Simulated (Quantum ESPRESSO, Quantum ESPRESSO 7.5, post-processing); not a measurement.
# 1T-ZrS2, 3 layers, AA stacking: a series in the field along the normal

Aim: how the results for 1T-ZrS2, 3 layers, AA stacking change with the field along the normal.

Method: plane-wave DFT, PBE, GBRV ultrasoft pseudopotentials (geometry by pw.x at PBE-D3(BJ), GBRV ultrasoft), in Quantum ESPRESSO 7.5.

Most raw output is cut from this account.

### 1. The structure

The cell holds 9 atoms: 6 S and 3 Zr. Cell: a = 3.680 Å, b = 3.680 Å, c = 32.852 Å, α = 90.0°, β = 90.0°, γ = 120.0°. It derives from ZrS2. Vacuum lies along c.

Set-up: Cell and atoms are relaxed without a field with a D3(BJ) correction and then held. Sawtooth field with dipole correction, 17 Å of vacuum in the starting cell, Fermi-Dirac smearing of 0.002 Ry; bands along a path at each field.

Members -0.05, 0.1, -0.1, 0.2, -0.2, 0.3 and -0.3 took the same steps and show in the table alone.

### 2. Relaxing cell and ions of the reference

What the set-up leaves free in this member is relaxed.

ref.relax.in

```
&control
  prefix = 'ref.relax'
  outdir = './out'
  pseudo_dir = './pseudo'
  nstep = 80
  forc_conv_thr = 0.0004
  calculation = 'vc-relax'
  etot_conv_thr = 1e-06
/
&system
  ibrav = 0
  nat = 9
  ntyp = 2
  ecutwfc = 50
  ecutrho = 250
  vdw_corr = 'grimme-d3'
  dftd3_version = 4
  occupations = 'smearing'
  smearing = 'fd'
  degauss = 0.004
/
&electrons
  conv_thr = 1e-09
  mixing_beta = 0.4
  electron_maxstep = 120
  mixing_mode = 'plain'
/
&ions
/
&cell
  cell_dofree = '2Dxy'
  press_conv_thr = 0.3
/
ATOMIC_SPECIES
  S   32.0600  s_pbe_v1.4.uspp.F.UPF
  Zr  91.2240  zr_pbe_v1.uspp.F.UPF
CELL_PARAMETERS angstrom
  3.68000000000000 0.00000000000000 0.00000000000000
  -1.84000000000000 3.18697348592673 0.00000000000000
  0.00000000000000 0.00000000000000 32.85241239049588
ATOMIC_POSITIONS crystal
  S   0.666666666700 0.333333333300 0.258732902137
  Zr  0.000000000000 0.000000000000 0.306686825470
  S   0.333333333300 0.666666666700 0.354640748803
  S   0.666666666700 0.333333333300 0.452046076667
  Zr  0.000000000000 0.000000000000 0.500000000000
  S   0.333333333300 0.666666666700 0.547953923333
  S   0.666666666700 0.333333333300 0.645359251197
  Zr  0.000000000000 0.000000000000 0.693313174530
  S   0.333333333300 0.666666666700 0.741267097863
K_POINTS automatic
  12 12 1 0 0 0
```

Started as:

```console
$ OMP_NUM_THREADS=1 mpirun -n 4 pw.x -nk 4 -in ref.relax.in > ref.relax.out
```

Run time: 50 min. Hardware: 4 MPI ranks of Arm Neoverse V1, shared host; peak memory 1.4 GiB; 3.3 h of CPU time.

The steps of the relaxation (22 of 27):

| step | energy less that of the first step (eV) | largest force (eV/Å) | volume (Å³) |
| --- | --- | --- | --- |
| 1 | 0.0000 | 1.3663 | 385.29 |
| 2 | -0.2699 | 1.0185 | 380.81 |
| 3 | -0.4689 | 0.5804 | 375.91 |
| 5 | -0.5396 | 0.0977 | 372.14 |
| 6 | -0.5425 | 0.1070 | 373.11 |
| 7 | -0.5463 | 0.0994 | 374.56 |
| 8 | -0.5498 | 0.0649 | 376.75 |
| 10 | -0.5508 | 0.0556 | 377.59 |
| 11 | -0.5514 | 0.0710 | 377.63 |
| 12 | -0.5523 | 0.0879 | 377.63 |
| 13 | -0.5537 | 0.1067 | 377.62 |
| 15 | -0.5595 | 0.1523 | 377.59 |
| 16 | -0.5645 | 0.1810 | 377.57 |
| 17 | -0.5721 | 0.2265 | 377.52 |
| 18 | -0.5828 | 0.2893 | 377.46 |
| 20 | -0.6138 | 0.4148 | 377.30 |
| 21 | -0.6231 | 0.3733 | 377.32 |
| 22 | -0.6365 | 0.2208 | 377.42 |
| 23 | -0.6452 | 0.0223 | 377.44 |
| 25 | -0.6453 | 0.0052 | 377.36 |
| 26 | -0.6453 | 0.0019 | 377.36 |
| 27 | -0.6452 | 0.0019 | 377.36 |

| cell as run | before | after | change |
| --- | --- | --- | --- |
| a (Å) | 3.680 | 3.642 | -1.0 % |
| b (Å) | 3.680 | 3.642 | -1.0 % |

The atoms that moved most (Å, along periodic axes as changes of fractional coordinates times the final cell, across vacuum about the mean position):

| atom | dx | dy | dz | length |
| --- | --- | --- | --- | --- |
| S1 | 0.000 | 0.000 | 0.708 | 0.708 |
| S9 | 0.000 | 0.000 | -0.708 | 0.708 |
| Zr2 | 0.000 | 0.000 | 0.593 | 0.593 |
| Zr8 | 0.000 | 0.000 | -0.593 | 0.593 |
| S3 | 0.000 | 0.000 | 0.476 | 0.476 |
| S7 | 0.000 | 0.000 | -0.476 | 0.476 |
| S6 | 0.000 | 0.000 | -0.118 | 0.118 |
| S4 | 0.000 | 0.000 | 0.118 | 0.118 |

 The last row is no step: it is a fresh SCF in the final cell with a new plane-wave basis, +0 meV from the row before.

Read from the output:

```
free energy  : -6031.0781 eV
Fermi energy : 1.388 eV
```

### 3. SCF with pw.x, 0 V/Å

The self-consistent run of this member.

Level of this step: plane-wave DFT, PBE, GBRV ultrasoft pseudopotentials (Quantum ESPRESSO 7.5).

m0.scf.in

```
&control
  prefix = 'm0.scf'
  outdir = './out'
  pseudo_dir = './pseudo'
  calculation = 'scf'
  tprnfor = .true.
  tefield = .true.
  dipfield = .true.
/
&system
  ibrav = 0
  nat = 9
  ntyp = 2
  ecutwfc = 40
  ecutrho = 200
  occupations = 'smearing'
  smearing = 'fd'
  degauss = 0.002
  edir = 3
  emaxpos = 0.97
  eopreg = 0.04
  eamp = 0.0
  nbnd = 42
/
&electrons
  conv_thr = 1e-09
  mixing_beta = 0.4
  electron_maxstep = 120
  mixing_mode = 'plain'
/
ATOMIC_SPECIES
  S   32.0600  s_pbe_v1.4.uspp.F.UPF
  Zr  91.2240  zr_pbe_v1.uspp.F.UPF
CELL_PARAMETERS angstrom
  3.64191271100000 0.00000000000000 0.00000000000000
  -1.82095635500000 3.15398892600000 0.00000000000000
  0.00000000000000 0.00000000000000 32.85241239000000
ATOMIC_POSITIONS crystal
  S   0.666666666700 0.333333333300 0.280274220800
  Zr  0.000000000000 0.000000000000 0.324740115800
  S   0.333333333300 0.666666666700 0.369122181900
  S   0.666666666700 0.333333333300 0.455626988000
  Zr  0.000000000000 0.000000000000 0.500000000000
  S   0.333333333300 0.666666666700 0.544373012000
  S   0.666666666700 0.333333333300 0.630877818100
  Zr  0.000000000000 0.000000000000 0.675259884200
  S   0.333333333300 0.666666666700 0.719725779200
K_POINTS automatic
  12 12 1 0 0 0
```

Started as:

```console
$ OMP_NUM_THREADS=1 mpirun -n 4 pw.x -nk 4 -in m0.scf.in > m0.scf.out
```

It took 6.8 min on 4 MPI ranks; peak memory 1.2 GiB.

Numbers from this step:

* free energy: -6028.3096 eV
* Fermi energy: 1.380 eV
* dipole along the normal: -6.25e-5 e·Å
* valence top, on the run's zero: 0.8845 eV
* conduction bottom, on the run's zero: 1.872 eV
* gap by band count: 0.9872 eV

### 4. Electrostatic potential, 0 V/Å

plot_num = 11 writes the bare and Hartree potential, from which vacuum levels or, in a crystal, the mean potential are read.

m0.pot.in

```
&inputpp
  prefix = 'm0.scf'
  outdir = './out'
  filplot = 'm0.pot.dat'
  plot_num = 11
/
```

Started as:

```console
$ OMP_NUM_THREADS=1 mpirun -n 4 pp.x -in m0.pot.in > m0.pot.out
```

Run time: 1.2 s. Hardware: 4 MPI ranks; peak memory 0.13 GiB.

This step gave:

| Quantity | Value |
| --- | --- |
| slope of the potential above | 1.34e-5 eV/Å |
| upper vacuum line continued to the top atoms, over the valence top | 6.381 eV |
| slope of the potential below | -8.38e-6 eV/Å |
| lower vacuum line continued to the bottom atoms, over the valence top | 6.380 eV |
| vacuum level at the upper face over the valence top of the mesh | 6.381 eV |
| vacuum level at the lower face over the valence top of the mesh | 6.380 eV |

The potential energy, planar mean oscillates, so the rows of the table below give means over windows of 1 Å about each position, cut where the curve ends. Its maxima inside the range that stand out by 2 % of the span (Å: eV): 9.8: -5.54, 11.5: -5.62, 13.6: 5.46, 15.6: -5.70, 17.2: -5.70, 19.3: 5.46, 21.3: -5.62, 23.0: -5.54. Its minima: 9.2: -9.10, 10.7: -20.2, 12.1: -9.17, 15.1: -9.19, 16.4: -20.3, 17.8: -9.19, 20.8: -9.17, 22.1: -20.1, 23.6: -9.10.

Electrostatic potential energy of an electron, with the sawtooth; zero at the highest filled level of the SCF mesh. The potential energy, planar mean by z; means over each step:

| z (Å) | potential energy, planar mean (eV) |
| --- | --- |
| 0 | 6.38 |
| 1 | 6.38 |
| 2 | 6.38 |
| 3 | 6.38 |
| 4 | 6.38 |
| 5 | 6.38 |
| 6 | 6.38 |
| 7 | 6.33 |
| 8 | 5.06 |
| 9 | -5.40 |
| 10 | -9.63 |
| 11 | -14.1 |
| 12 | -7.41 |
| 13 | 2.61 |
| 14 | 3.45 |
| 15 | -7.17 |
| 16 | -12.8 |
| 17 | -10.8 |
| 18 | -6.30 |
| 19 | 4.34 |
| 20 | 1.02 |
| 21 | -7.53 |
| 22 | -15.7 |
| 23 | -8.36 |
| 24 | -3.72 |
| 25 | 5.56 |
| 26 | 6.35 |
| 27 | 6.38 |
| 28 | 6.38 |
| 29 | 6.38 |
| 30 | 6.38 |
| 31 | 6.38 |
| 32 | 6.38 |

### 5. Bands along a path, 0 V/Å

Bands along a path place the edges.

m0.bands.in, as its differences from the input of step 3:

```diff
@@ -1,7 +1,6 @@
 &control
-  prefix = 'm0.scf'
+  prefix = 'm0.bands'
   outdir = './out'
   pseudo_dir = './pseudo'
-  calculation = 'scf'
-  tprnfor = .true.
+  calculation = 'bands'
   tefield = .true.
@@ -25,6 +24,6 @@
 &electrons
-  conv_thr = 1e-09
+  conv_thr = 1e-07
   mixing_beta = 0.4
   electron_maxstep = 120
-  mixing_mode = 'plain'
+  mixing_mode = 'local-TF'
 /
@@ -47,3 +46,7 @@
   S   0.333333333300 0.666666666700 0.719725779200
-K_POINTS automatic
-  12 12 1 0 0 0
+K_POINTS crystal_b
+4
+  0.0000000000 0.0000000000 0.0000000000 10
+  0.5000000000 0.0000000000 0.0000000000 10
+  0.3333333333 0.3333333333 0.0000000000 10
+  0.0000000000 0.0000000000 0.0000000000 1
```

Started as:

```console
$ cp -r out/m0.scf.save out/m0.bands.save
$ cp out/m0.scf.xml out/m0.bands.xml
$ OMP_NUM_THREADS=1 mpirun -n 4 pw.x -nk 4 -in m0.bands.in > m0.bands.out
```

Run time: 97 s. Hardware: 4 MPI ranks; peak memory 0.62 GiB; 6.5 min of CPU time.

Numbers from this step:

| Quantity | Value |
| --- | --- |
| gap by band count | 0.9871 eV |

Band numbers count within the set of bands kept for display. Electronic bands along the path, in eV, zero at the highest filled level of the SCF mesh; v1 is the highest filled band, c1 the lowest empty one:

| point | v4 | v3 | v2 | v1 | c1 | c2 | c3 | c4 |
| --- | --- | --- | --- | --- | --- | --- | --- | --- |
| Γ | -0.05 | -0.05 | 0.00 | 0.00 | 1.63 | 1.63 | 1.66 | 1.66 |
| halfway | -0.82 | -0.76 | -0.54 | -0.28 | 1.42 | 1.45 | 1.48 | 2.80 |
| M | -1.12 | -0.97 | -0.86 | -0.80 | 0.99 | 1.07 | 1.13 | 3.42 |
| halfway | -1.70 | -1.44 | -1.26 | -1.09 | 1.68 | 1.79 | 1.88 | 3.32 |
| K | -1.77 | -1.77 | -1.63 | -1.41 | 2.37 | 2.42 | 2.46 | 2.99 |
| halfway | -1.56 | -0.65 | -0.56 | -0.50 | 1.96 | 2.04 | 2.12 | 2.25 |
| Γ | -0.05 | -0.05 | 0.00 | 0.00 | 1.63 | 1.63 | 1.66 | 1.66 |

Along this path the valence top lies at Γ and the conduction bottom at M.

### 6. SCF with pw.x, 0.05 V/Å

m1.scf.in, as its differences from the input of step 3:

```diff
@@ -1,3 +1,3 @@
 &control
-  prefix = 'm0.scf'
+  prefix = 'm1.scf'
   outdir = './out'
@@ -21,3 +21,3 @@
   eopreg = 0.04
-  eamp = 0.0
+  eamp = 0.00097235
   nbnd = 42
@@ -29,2 +29,3 @@
   mixing_mode = 'plain'
+  startingpot = 'file'
 /
```

Started as:

```console
$ cp -r out/m0.scf.save out/m1.scf.save
$ OMP_NUM_THREADS=1 mpirun -n 4 pw.x -nk 4 -in m1.scf.in > m1.scf.out
```

It took 6.1 min on 4 MPI ranks; peak memory 1.3 GiB; 24 min of CPU time.

Read from the output:

* free energy: -6028.3107 eV
* Fermi energy: 1.390 eV
* dipole along the normal: 0.04566 e·Å
* valence top, on the run's zero: 0.9145 eV
* conduction bottom, on the run's zero: 1.869 eV
* gap by band count: 0.9545 eV

### 7. Ground state, 0.4 V/Å

m9.scf.in, as its differences from the input of step 6:

```diff
@@ -1,3 +1,3 @@
 &control
-  prefix = 'm1.scf'
+  prefix = 'm9.scf'
   outdir = './out'
@@ -21,3 +21,3 @@
   eopreg = 0.04
-  eamp = 0.00097235
+  eamp = 0.00777876
   nbnd = 42
```

Started as:

```console
$ cp -r out/m0.scf.save out/m9.scf.save
$ OMP_NUM_THREADS=1 mpirun -n 4 pw.x -nk 4 -in m9.scf.in > m9.scf.out
```

The job ended after 14 min (4 MPI ranks; peak memory 1.3 GiB).

Numbers from this step:

```
free energy                          : -6028.3828 eV
Fermi energy                         : 1.454 eV
dipole along the normal              : 0.3663 e·Å
valence top, on the run's zero       : 1.280 eV
conduction bottom, on the run's zero : 1.645 eV
gap by band count                    : 0.3651 eV
```

### 8. Self-consistent run, -0.4 V/Å

m10.scf.in, as its differences from the input of step 7:

```diff
@@ -1,3 +1,3 @@
 &control
-  prefix = 'm9.scf'
+  prefix = 'm10.scf'
   outdir = './out'
@@ -21,3 +21,3 @@
   eopreg = 0.04
-  eamp = 0.00777876
+  eamp = -0.00777876
   nbnd = 42
```

Started as:

```console
$ cp -r out/m0.scf.save out/m10.scf.save
$ OMP_NUM_THREADS=1 mpirun -n 4 pw.x -nk 4 -in m10.scf.in > m10.scf.out
```

Wall time 15 min (4 MPI ranks); peak memory 1.3 GiB.

Numbers from this step:

| Property | Result |
| --- | --- |
| Fermi energy | 1.306 eV |
| dipole along the normal | -0.3663 e·Å |
| valence top, on the run's zero | 1.133 eV |
| conduction bottom, on the run's zero | 1.498 eV |
| gap by band count | 0.3650 eV |

### 9. The series side by side

The series in one table, energies over the lowest:

| the field along the normal | dipole (e Å) | gap along the path (eV) | upper vacuum line at the top atoms, over the zero (eV) | lower vacuum line at the bottom atoms, over the zero (eV) | energy (eV) |
| --- | --- | --- | --- | --- | --- |
| -0.4 V/Å | -0.3663 | 0.3647 | 6.061 | 6.065 | 0.0000 |
| -0.3 V/Å | -0.2745 | 0.5428 | 6.146 | 6.152 | 0.0320 |
| -0.2 V/Å | -0.1829 | 0.7199 | 6.233 | 6.239 | 0.0549 |
| -0.1 V/Å | -0.09136 | 0.8859 | 6.319 | 6.324 | 0.0686 |
| -0.05 V/Å | -0.04566 | 0.9543 | 6.358 | 6.361 | 0.0721 |
| 0 V/Å | -6.246e-05 | 0.9871 | 6.381 | 6.38 | 0.0732 |
| 0.05 V/Å | 0.04566 | 0.9542 | 6.361 | 6.358 | 0.0721 |
| 0.1 V/Å | 0.09136 | 0.8859 | 6.324 | 6.319 | 0.0686 |
| 0.2 V/Å | 0.1829 | 0.7197 | 6.239 | 6.233 | 0.0549 |
| 0.3 V/Å | 0.2745 | 0.5431 | 6.152 | 6.146 | 0.0320 |
| 0.4 V/Å | 0.3663 | 0.3643 | 6.066 | 6.06 | 0.0000 |

### 10. Worked from the printed numbers

4πα/A = 180.95 × 0.9135 e Å²/V / 11.487 Å² = 14.39 Å.

In linear response the energy changes by −(p₀ + p)E/2: at 0.2 V/Å, −(-0.0001 + 0.1829) × 0.2/2 = -0.0183 eV; the runs give -0.0183 eV.

### 11. What came out

| Property | Result |
| --- | --- |
| 4πα/A from the weak fields | 14.39 Å |
| gap along the path, at -0.4 V/Å and at 0.4 V/Å | 0.36, 0.36 eV |
| upper vacuum line at the top atoms, over the zero, at -0.4 V/Å and at 0.4 V/Å | 6.06, 6.07 eV |
| lower vacuum line at the bottom atoms, over the zero, at -0.4 V/Å and at 0.4 V/Å | 6.07, 6.06 eV |

**Reading.** The series holds 11 members; 4πα/A from the weak fields: 14.39 Å (PBE, GBRV ultrasoft). The strongest fields leave the weak-field line by 0.2 % of the induced dipole. From -0.4 V/Å to 0.4 V/Å the gap along the path goes from 0.36 to 0.36 eV by way of 0.99 at 0 V/Å. From -0.4 V/Å to 0.4 V/Å the upper vacuum line at the top atoms, over the zero goes from 6.06 to 6.07 eV by way of 6.38 at 0 V/Å. From -0.4 V/Å to 0.4 V/Å the lower vacuum line at the bottom atoms, over the zero goes from 6.07 to 6.06 eV by way of 6.38 at 0 V/Å. Ions are held; semilocal gaps are too small; in strong fields empty levels can belong to the vacuum; one stacking.

[Logs are printed without paths, hosts, clocks, repeated set-up lines and the standing remarks that a program may print on its own settings, such as how far it seeks lower states.]

[Hosts, paths, dates, database ids (printed as entryN), source tags and the programs' standing remarks are cut or masked in the printed files.]

[Maps of the electrostatic potential energy from the unnamed code leave out the sawtooth potential of an applied field or a dipole correction, so their vacuum need not be flat; planar profiles and work functions include it.]
